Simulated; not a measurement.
**Os chain started as a zigzag under tension and compression**

Does stretching change the magnetism or the channel count of the Os chain started as a zigzag?

Program: an electronic-structure code. Level of theory: DFT PBE, plane waves, PAW; relaxation of a chain's period, in the first sound run; inputs show where later runs differ. Results are calculated unless marked as measured.

This is a report of a sequence of runs, with most program output left out.

### Step 1. The structure

The cell holds 2 atoms: 2 Os. Its edges and angles: a = 9.000 Å, b = 7.500 Å, c = 4.831 Å, α = 90.0°, β = 90.0°, γ = 90.0°. Vacuum lies along a and b. The structure's axis is c.

### Step 2. The relaxed wire

Band widths follow the bond lengths, so the chain is relaxed first. The atoms and the third cell vector are free; the box across stays fixed as vacuum. Moments are seeded so that a magnetic state can form if it lies lower. A Fermi-Dirac smearing is set since the result may be a metal. The pressure printed is a third of the stress's trace over the whole box, vacuum included; only the stress along the axis is relaxed.

File input.yaml:

```yaml
crystal:
  lattice:
    - [9.0, 0.0, 0.0]
    - [0.0, 7.5, 0.0]
    - [0.0, 0.0, 4.8314892281]
  atoms:
    - { symbol: Os, position: [0.428640322, 0.5, 0.0], spin: 1.5 }
    - { symbol: Os, position: [0.571359678, 0.5, 0.5], spin: 1.5 }
magnetization:
  spin_polarized: true
kpoints:
  mp_grid: { grid: [1, 1, 17] }
scf:
  occupations: { method: fermi_dirac, width: 0.05 }
hamiltonian:
  xc: pbe
relax:
  cell: { fix: [a, b, alpha, beta, gamma] }
  max_steps: 60
```

Launch:

```sh
> dft run input.yaml --threads 4 --pin off --max-ram 8192MiB --backend cpu --events-out ev --progress --plain --runs-dir out
```

Wall time 27 s (4 threads of Arm Neoverse V2, shared host); peak memory 0.62 GiB; 1.7 min of CPU time.

The steps of the relaxation:

| step | energy less that of the first step (eV) | largest force component (eV/Å) | pressure (GPa) | volume (Å³) |
| --- | --- | --- | --- | --- |
| 1 | 0.0000 | 2.5089 | -3.17 | 326.13 |
| 2 | -1.2254 | 0.7007 | -2.52 | 316.03 |
| 3 | -1.8698 | 0.7500 | -1.87 | 300.12 |
| 4 | -2.5830 | 2.4912 | -1.09 | 284.19 |
| 5 | -3.2223 | 1.9595 | -2.36 | 268.24 |
| 6 | -3.4067 | 2.5966 | 1.41 | 252.37 |
| 7 | -3.4851 | 0.9353 | -0.34 | 246.91 |
| 8 | -3.5206 | 0.1765 | -0.12 | 251.59 |
| 9 | -3.5205 | 0.1326 | -0.07 | 252.69 |
| 10 | -3.5212 | 0.0028 | -0.07 | 252.05 |
| 11* | -3.5184 | 0.0026 | -0.07 | 252.05 |

Relaxation steps marked * repeat the geometry before them on a plane-wave basis chosen anew for their cell, so energy and pressure can jump there. Relaxation step 9 was tried and not accepted.

The run keeps the 8 symmetry operations that it works with, so distortions that break them were not tested.

| cell as run | before | after | change |
| --- | --- | --- | --- |
| c (Å) | 4.831 | 3.734 | -22.7 % |

The atoms that moved most (Å, along periodic axes as changes of fractional coordinates times the final cell, across vacuum about the mean position):

| atom | dx | dy | dz | length |
| --- | --- | --- | --- | --- |
| Os1 | 0.027 | 0.000 | 0.000 | 0.027 |
| Os2 | -0.027 | 0.000 | 0.000 | 0.027 |

The relaxed structure:

```xyz
2
Lattice="9.0000 0.0000 0.0000 0.0000 7.5000 0.0000 0.0000 0.0000 3.7340" Properties=species:S:1:pos:R:3
Os    3.8849    3.7500    0.0000
Os    5.1151    3.7500    1.8670
```

This step gave:

| Property | Result |
| --- | --- |
| energy at zero smearing | -22761.2821 eV |
| cell length along the wire | 3.734 Å |

The cell's length comes to 3.734 Å with no moment. That is -23 % against the start, more than a small adjustment.

The cell shrank by 22.7 % in its periodic edges. First to last step the energy falls by 3.518 eV, across changes of basis; the largest move, 0.027 Å, is that of Os1 and 1 other atom alike.

### Step 3. At a strained period, period over the relaxed period 0.88, k-mesh 1×1×25

This step: DFT PBE, plane waves, PAW; relaxation at a fixed period.

The period is set to 0.88 times the relaxed one and the atoms relax within it: the two rows can move towards or away from each other, so bond angles take up part of the strain.

The cell differs from the one that the last finished run ended in (c 3.734 → 3.286 Å).

input.yaml, the sections that differ from step 2:

```yaml
crystal:
  lattice:
    - [9.0, 0.0, 0.0]
    - [0.0, 7.5, 0.0]
    - [0.0, 0.0, 3.2859329141]
  atoms:
    - { symbol: Os, position: [0.431651008, 0.5, 0.0], spin: 1.5 }
    - { symbol: Os, position: [0.568348992, 0.5, 0.5], spin: 1.5 }
kpoints:
  mp_grid: { grid: [1, 1, 25] }
relax:
  max_steps: 40
# magnetization, scf, hamiltonian: as in step 2
```

Wall time 14 s (4 threads); peak memory 0.53 GiB.

The steps of the relaxation:

| step | energy less that of the first step (eV) | largest force component (eV/Å) |
| --- | --- | --- |
| 1 | 0.0000 | 9.3189 |
| 2 | -0.7952 | 1.3687 |
| 3 | -0.8503 | 0.9422 |
| 4 | -0.9722 | 0.2695 |
| 5 | -0.9601 | 0.9583 |
| 6 | -0.9733 | 0.0121 |
| 7 | -0.9733 | 0.0002 |

Relaxation step 5 was tried and not accepted.

Forces are held to the 8 operations that the run works with; a distortion that breaks them can't arise in this run.

The atoms that moved most (Å):

| atom | dx | dy | dz | length |
| --- | --- | --- | --- | --- |
| Os1 | -0.113 | 0.000 | 0.000 | 0.113 |
| Os2 | 0.113 | 0.000 | 0.000 | 0.113 |

The relaxed structure:

```
Os
1.0
     9.00000    0.00000    0.00000
     0.00000    7.50000    0.00000
     0.00000    0.00000    3.28593
Os
2
Cartesian
  3.7723 3.7500 0.0000
  5.2277 3.7500 1.6430
```

This step gave:

| Item | Value |
| --- | --- |
| energy at zero smearing | -22760.7599 eV |

The relaxation ends 487 meV an atom lower, with a largest force component of 2.0e-4 eV/Å. No moment survives the cycle: this start ends non-magnetic.

### Step 4. At a set period, period over the relaxed period 0.88, k-mesh 1×1×25

This step: DFT PBE, plane waves, PAW; channels and complex bands of a perfect chain.

The period is set to 0.88 times the relaxed one: the two rows can move towards or away from each other, so bond angles take up part of the strain.

input.yaml, the sections that differ from step 3:

```yaml
crystal:
  lattice:
    - [9.0, 0.0, 0.0]
    - [0.0, 7.5, 0.0]
    - [0.0, 0.0, 3.2859329141]
  atoms:
    - { symbol: Os, position: [0.4191478253, 0.5, 0.0], spin: 1.5 }
    - { symbol: Os, position: [0.5808521747, 0.5, 0.5], spin: 1.5 }
output:
  transmission:
    e_range: [-2, 2]
    de: 0.035
    kmesh: [1, 1]
    reduced_basis: true
    leads: [[0, 0]]
  stress: true
# magnetization, kpoints, scf, hamiltonian: as in step 3
# relax: removed
```

It took 41 s on 4 threads; peak memory 0.68 GiB.

Numbers from this step:

* energy at zero smearing: -22760.7600 eV
* channels at the energy nearest the Fermi level, spin up: 2
* channels at the energy nearest the Fermi level, spin down: 2
* conductance of the lead as this run defines it: 2.090 G₀
* band gap: 0 eV

The open channels of the lead by energy, zero at the Fermi level:

| energy (eV) | spin up | spin down |
| --- | --- | --- |
| -2.00 | 0 | 0 |
| -1.90 | 0 | 0 |
| -1.79 | 0 | 0 |
| -1.69 | 0 | 0 |
| -1.58 | 0 | 0 |
| -1.48 | 0 | 0 |
| -1.37 | 0 | 0 |
| -1.23 | 2 | 2 |
| -1.12 | 2 | 2 |
| -1.02 | 2 | 2 |
| -0.92 | 3 | 3 |
| -0.81 | 3 | 3 |
| -0.70 | 3 | 3 |
| -0.60 | 3 | 3 |
| -0.49 | 3 | 3 |
| -0.39 | 3 | 3 |
| -0.28 | 3 | 3 |
| -0.18 | 4 | 4 |
| -0.07 | 2 | 2 |
| -0.01 | 2 | 2 |
| 0.07 | 2 | 2 |
| 0.17 | 2 | 2 |
| 0.28 | 5 | 5 |
| 0.38 | 5 | 5 |
| 0.48 | 5 | 5 |
| 0.59 | 3 | 3 |
| 0.69 | 4 | 4 |
| 0.80 | 3 | 3 |
| 0.91 | 3 | 3 |
| 1.01 | 3 | 3 |
| 1.11 | 3 | 3 |
| 1.22 | 3 | 3 |
| 1.36 | 3 | 3 |
| 1.47 | 3 | 3 |
| 1.57 | 3 | 3 |
| 1.68 | 3 | 3 |
| 1.78 | 3 | 3 |
| 1.89 | 4 | 4 |
| 1.99 | 4 | 4 |

At the computed energy nearest the Fermi level there are 2 spin-up and 2 spin-down channels, and the thermal average gives 2.09 G₀.

### Step 5. At a strained period, period over the relaxed period 0.92, k-mesh 1×1×24

This step: DFT PBE, plane waves, PAW; relaxation at a fixed period.

The period is set to 0.92 times the relaxed one and the atoms relax within it: the two rows can move towards or away from each other, so bond angles take up part of the strain.

The cell differs from the one that the last finished run ended in (c 3.286 → 3.435 Å).

input.yaml, the sections that differ from step 4:

```yaml
crystal:
  lattice:
    - [9.0, 0.0, 0.0]
    - [0.0, 7.5, 0.0]
    - [0.0, 0.0, 3.4352935011]
  atoms:
    - { symbol: Os, position: [0.431651008, 0.5, 0.0], spin: 1.5 }
    - { symbol: Os, position: [0.568348992, 0.5, 0.5], spin: 1.5 }
kpoints:
  mp_grid: { grid: [1, 1, 24] }
relax:
  max_steps: 40
# magnetization, scf, hamiltonian: as in step 4
# output: removed
```

Run time: 11 s. Hardware: 4 threads; peak memory 0.53 GiB.

Relaxation path:

| step | energy less that of the first step (eV) | largest force component (eV/Å) |
| --- | --- | --- |
| 1 | 0.0000 | 5.3281 |
| 2 | 0.0683 | 2.4054 |
| 3 | -0.3513 | 0.6291 |
| 4 | -0.3580 | 0.1188 |
| 5 | -0.3582 | 0.0056 |
| 6 | -0.3582 | 0.0056 |

Relaxation step 2 was tried and not accepted.

Forces are held to the 8 operations that the run works with; a distortion that breaks them can't arise in this run.

The atoms that moved most (Å):

| atom | dx | dy | dz | length |
| --- | --- | --- | --- | --- |
| Os1 | -0.072 | 0.000 | 0.000 | 0.072 |
| Os2 | 0.072 | 0.000 | 0.000 | 0.072 |

The relaxed structure:

```xyz
2
Lattice="9.0000 0.0000 0.0000 0.0000 7.5000 0.0000 0.0000 0.0000 3.4353" Properties=species:S:1:pos:R:3
Os    3.8126    3.7500    0.0000
Os    5.1874    3.7500    1.7176
```

The relaxation ends 179 meV an atom lower, with a largest force component of 0.0056 eV/Å.

### Step 6. The chain at a fixed length, period over the relaxed period 0.92, k-mesh 1×1×24

This step: DFT PBE, plane waves, PAW; channels and complex bands of a perfect chain.

The period is set to 0.92 times the relaxed one: the two rows can move towards or away from each other, so bond angles take up part of the strain.

input.yaml, the sections that differ from step 5:

```yaml
crystal:
  lattice:
    - [9.0, 0.0, 0.0]
    - [0.0, 7.5, 0.0]
    - [0.0, 0.0, 3.4352935011]
  atoms:
    - { symbol: Os, position: [0.4236267439, 0.5, 0.0], spin: 0.12 }
    - { symbol: Os, position: [0.5763732561, 0.5, 0.5], spin: 0.12 }
output:
  transmission:
    e_range: [-2, 2]
    de: 0.035
    kmesh: [1, 1]
    reduced_basis: true
    leads: [[0, 0]]
  stress: true
# magnetization, kpoints, scf, hamiltonian: as in step 5
# relax: removed
```

Run time: 49 s. Hardware: 4 threads; peak memory 0.67 GiB.

At the computed energy nearest the Fermi level there are 2 spin-up and 4 spin-down channels, and the thermal average gives 2.88 G₀.

### Step 7. Strain along the wire, period over the relaxed period 0.96, k-mesh 1×1×23

This step: DFT PBE, plane waves, PAW; relaxation at a fixed period.

The period is set to 0.96 times the relaxed one and the atoms relax within it: the two rows can move towards or away from each other, so bond angles take up part of the strain.

The cell differs from the one that the last finished run ended in (c 3.435 → 3.585 Å).

input.yaml, the sections that differ from step 6:

```yaml
crystal:
  lattice:
    - [9.0, 0.0, 0.0]
    - [0.0, 7.5, 0.0]
    - [0.0, 0.0, 3.5846540881]
  atoms:
    - { symbol: Os, position: [0.431651008, 0.5, 0.0], spin: 1.5 }
    - { symbol: Os, position: [0.568348992, 0.5, 0.5], spin: 1.5 }
kpoints:
  mp_grid: { grid: [1, 1, 23] }
relax:
  max_steps: 40
# magnetization, scf, hamiltonian: as in step 6
# output: removed
```

It took 9 s on 4 threads; peak memory 0.53 GiB; 34 s of CPU time.

The steps of the relaxation:

| step | energy less that of the first step (eV) | largest force component (eV/Å) |
| --- | --- | --- |
| 1 | 0.0000 | 2.2511 |
| 2 | 0.0270 | 2.4165 |
| 3 | -0.0817 | 0.0261 |
| 4 | -0.0816 | 0.0571 |
| 5 | -0.0817 | 0.0000 |

Relaxation steps 2, 4 were tried and not accepted.

The run keeps the 8 symmetry operations that it works with, so distortions that break them were not tested.

The atoms that moved most (Å):

| atom | dx | dy | dz | length |
| --- | --- | --- | --- | --- |
| Os1 | -0.037 | 0.000 | 0.000 | 0.037 |
| Os2 | 0.037 | 0.000 | 0.000 | 0.037 |

The relaxed structure:

```cif
data_structure
_symmetry_space_group_name_H-M 'P 1'
_symmetry_Int_Tables_number 1
_cell_length_a 9.0000
_cell_length_b 7.5000
_cell_length_c 3.5847
_cell_angle_alpha 90.000
_cell_angle_beta 90.000
_cell_angle_gamma 90.000
_cell_volume 241.96
loop_
_atom_site_label
_atom_site_type_symbol
_atom_site_fract_x
_atom_site_fract_y
_atom_site_fract_z
_atom_site_occupancy
Os1 Os 0.42758 0.50000 0.00000 1
Os2 Os 0.57242 0.50000 0.50000 1
```

The relaxation ends 41 meV an atom lower, with a largest force component of 3.0e-5 eV/Å.

### Step 8. The chain at a fixed length, period over the relaxed period 0.96, k-mesh 1×1×23

This step: DFT PBE, plane waves, PAW; channels and complex bands of a perfect chain.

The period is set to 0.96 times the relaxed one: the two rows can move towards or away from each other, so bond angles take up part of the strain.

input.yaml, the sections that differ from step 7:

```yaml
crystal:
  lattice:
    - [9.0, 0.0, 0.0]
    - [0.0, 7.5, 0.0]
    - [0.0, 0.0, 3.5846540881]
  atoms:
    - { symbol: Os, position: [0.4275837118, 0.5, 0.0], spin: 0.2 }
    - { symbol: Os, position: [0.5724162882, 0.5, 0.5], spin: 0.2 }
output:
  transmission:
    e_range: [-2, 2]
    de: 0.035
    kmesh: [1, 1]
    reduced_basis: true
    leads: [[0, 0]]
  stress: true
# magnetization, kpoints, scf, hamiltonian: as in step 7
# relax: removed
```

It took 48 s on 4 threads; peak memory 0.66 GiB; 2.8 min of CPU time.

At the computed energy nearest the Fermi level there are 2 spin-up and 3 spin-down channels, and the thermal average gives 2.50 G₀.

### Step 9. Strain along the wire, period over the relaxed period 1, k-mesh 1×1×22

This step: DFT PBE, plane waves, PAW; relaxation at a fixed period.

The period is set to 1.0 times the relaxed one and the atoms relax within it, as the point of reference.

input.yaml, the sections that differ from step 8:

```yaml
crystal:
  lattice:
    - [9.0, 0.0, 0.0]
    - [0.0, 7.5, 0.0]
    - [0.0, 0.0, 3.7340146751]
  atoms:
    - { symbol: Os, position: [0.431651008, 0.5, 0.0], spin: 1.5 }
    - { symbol: Os, position: [0.568348992, 0.5, 0.5], spin: 1.5 }
kpoints:
  mp_grid: { grid: [1, 1, 22] }
relax:
  max_steps: 40
# magnetization, scf, hamiltonian: as in step 8
# output: removed
```

It took 12 s on 4 threads; peak memory 0.55 GiB.

Hardly anything moved in the relaxation; the energy changed by under 0.2 meV an atom.

No moment survives the cycle: this start ends non-magnetic.

### Step 10. At a set period, period over the relaxed period 1, k-mesh 1×1×22

This step: DFT PBE, plane waves, PAW; channels and complex bands of a perfect chain.

The period is set to 1.0 times the relaxed one, as the point of reference.

input.yaml, the sections that differ from step 9:

```yaml
crystal:
  lattice:
    - [9.0, 0.0, 0.0]
    - [0.0, 7.5, 0.0]
    - [0.0, 0.0, 3.7340146751]
  atoms:
    - { symbol: Os, position: [0.4317349117, 0.5, 0.0], spin: 1.5 }
    - { symbol: Os, position: [0.5682650883, 0.5, 0.5], spin: 1.5 }
output:
  transmission:
    e_range: [-2, 2]
    de: 0.035
    kmesh: [1, 1]
    reduced_basis: true
    leads: [[0, 0]]
  stress: true
# magnetization, kpoints, scf, hamiltonian: as in step 9
# relax: removed
```

Elapsed: 58 s, on 4 threads; peak memory 0.68 GiB; 3.3 min of CPU time.

Table of open channels of the lead by energy, zero at the Fermi level:

| energy (eV) | spin up | spin down |
| --- | --- | --- |
| -2.000 | 3 | 3 |
| -1.790 | 2 | 2 |
| -1.615 | 2 | 2 |
| -1.405 | 2 | 2 |
| -1.195 | 2 | 2 |
| -0.985 | 3 | 3 |
| -0.810 | 3 | 3 |
| -0.600 | 3 | 3 |
| -0.390 | 3 | 3 |
| -0.215 | 3 | 3 |
| -0.005 | 3 | 3 |
| 0.205 | 3 | 3 |
| 0.415 | 2 | 2 |
| 0.590 | 1 | 1 |
| 0.800 | 2 | 2 |
| 1.010 | 3 | 3 |
| 1.185 | 3 | 3 |
| 1.395 | 2 | 2 |
| 1.605 | 2 | 2 |
| 1.815 | 2 | 2 |

At the computed energy nearest the Fermi level there are 3 spin-up and 3 spin-down channels, and the thermal average gives 3.00 G₀.

Between step 4 and this run (period over the relaxed period 1 and k-mesh 1×1×22) the value for the conductance of the lead as this run defines it moves from 2.09 G₀ to 3.00 G₀ (+44 %).

### Step 11. At a strained period, period over the relaxed period 1.04, k-mesh 1×1×21

This step: DFT PBE, plane waves, PAW; relaxation at a fixed period.

The period is set to 1.04 times the relaxed one and the atoms relax within it: the two rows can move towards or away from each other, so bond angles take up part of the strain.

The cell differs from the one that the last finished run ended in (c 3.734 → 3.883 Å).

input.yaml, the sections that differ from step 10:

```yaml
crystal:
  lattice:
    - [9.0, 0.0, 0.0]
    - [0.0, 7.5, 0.0]
    - [0.0, 0.0, 3.8833752621]
  atoms:
    - { symbol: Os, position: [0.431651008, 0.5, 0.0], spin: 1.5 }
    - { symbol: Os, position: [0.568348992, 0.5, 0.5], spin: 1.5 }
kpoints:
  mp_grid: { grid: [1, 1, 21] }
relax:
  max_steps: 40
# magnetization, scf, hamiltonian: as in step 10
# output: removed
```

Wall time 7.2 s (4 threads); peak memory 0.55 GiB; 27 s of CPU time.

The relaxation ends 20 meV an atom lower, with a largest force component of 7.5e-4 eV/Å. The starting moments have collapsed: the run ends non-magnetic.

### Step 12. The chain at a fixed length, period over the relaxed period 1.04, k-mesh 1×1×21

This step: DFT PBE, plane waves, PAW; channels and complex bands of a perfect chain.

The period is set to 1.04 times the relaxed one: the two rows can move towards or away from each other, so bond angles take up part of the strain.

input.yaml, the sections that differ from step 11:

```yaml
crystal:
  lattice:
    - [9.0, 0.0, 0.0]
    - [0.0, 7.5, 0.0]
    - [0.0, 0.0, 3.8833752621]
  atoms:
    - { symbol: Os, position: [0.4347602606, 0.5, 0.0], spin: 1.5 }
    - { symbol: Os, position: [0.5652397394, 0.5, 0.5], spin: 1.5 }
output:
  transmission:
    e_range: [-2, 2]
    de: 0.035
    kmesh: [1, 1]
    reduced_basis: true
    leads: [[0, 0]]
  stress: true
# magnetization, kpoints, scf, hamiltonian: as in step 11
# relax: removed
```

Elapsed: 34 s, on 4 threads; peak memory 0.63 GiB; 2 min of CPU time.

At the computed energy nearest the Fermi level there are 3 spin-up and 3 spin-down channels, and the thermal average gives 3.00 G₀. The change of length costs 0.078 eV a cell and leaves no moment.

Between step 4 and this run (period over the relaxed period 1.04 and k-mesh 1×1×21) the value for the conductance of the lead as this run defines it moves from 2.09 G₀ to 3.00 G₀ (+44 %).

### Step 13. Strain along the wire, period over the relaxed period 1.08, k-mesh 1×1×20

This step: DFT PBE, plane waves, PAW; relaxation at a fixed period.

The period is set to 1.08 times the relaxed one and the atoms relax within it: the two rows can move towards or away from each other, so bond angles take up part of the strain.

The cell differs from the one that the last finished run ended in (c 3.883 → 4.033 Å).

input.yaml, the sections that differ from step 12:

```yaml
crystal:
  lattice:
    - [9.0, 0.0, 0.0]
    - [0.0, 7.5, 0.0]
    - [0.0, 0.0, 4.0327358491]
  atoms:
    - { symbol: Os, position: [0.431651008, 0.5, 0.0], spin: 1.5 }
    - { symbol: Os, position: [0.568348992, 0.5, 0.5], spin: 1.5 }
kpoints:
  mp_grid: { grid: [1, 1, 20] }
relax:
  max_steps: 40
# magnetization, scf, hamiltonian: as in step 12
# output: removed
```

Run time: 9.8 s. Hardware: 4 threads; peak memory 0.56 GiB.

The relaxation ends 68 meV an atom lower, with a largest force component of 0.0015 eV/Å.

[end of part 1 of 2]

[Logs are printed without paths, hosts, clocks, repeated set-up lines and the standing remarks that a program may print on its own settings, such as how far it seeks lower states.]

[Hosts, paths, dates, database ids (printed as entryN), source tags and the programs' standing remarks are cut or masked in the printed files.]
